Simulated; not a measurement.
```
! title: A hypothetical structure for MnTlCuS4
! method: DFT, PBE, plane-wave PAW, files of the set soft_1, scalar-relativistic, ferromagnetic start, cell and ions relaxed at zero pressure; PAW set soft_1 (and 1 further level or step)
! program: unnamed code
! settings of one run: cutoff 420 eV, 8×8×8 k-mesh, Fermi-Dirac occupations, smearing width 0.05 eV, collinear spin, PAW set soft 1, starting moments 0 0.6 4 0 0 0 0 μB
! cost: 2 runs, 3.9 min in all on 4 threads of AMD EPYC 9R14 (Zen 4), shared host (the runs of this entry)
! notes: The run is spin-polarised, with a total moment of 3.59 μB a cell (absolute 4.09). The program’s warnings: seeded moment not kept. Bands cross the Fermi level, so it is a metal or semimetal at this level. Spin-orbit coupling is left out, which can matter for elements this heavy.
! space group, relaxed: R3m
! conventional cell: a = 4.106, b = 4.106, c = 30.193 Å; α = 90.0°, β = 90.0°, γ = 120.0°
! volume per atom: 21.00 Å³ (guess 21.36)
! total moment: 3.59 μB in the cell of 7 atoms
CELL_PARAMETERS angstrom
2.05316 1.18539 10.06435
-2.05316 1.18539 10.06435
0.00000 -2.37079 10.06435
ATOMIC_POSITIONS crystal
Tl 0.20376 0.20376 0.20376
Cu 0.99215 0.99215 0.99215
Mn 0.41061 0.41061 0.41061
S 0.07107 0.07107 0.07107
S 0.33323 0.33323 0.33323
S 0.91662 0.91662 0.91662
S 0.48600 0.48600 0.48600
```

[Logs are printed without paths, hosts, clocks, repeated set-up lines and the standing remarks that a program may print on its own settings, such as how far it seeks lower states.]

[Hosts, paths, dates, database ids (printed as entryN), source tags and the programs' standing remarks are cut or masked in the printed files.]
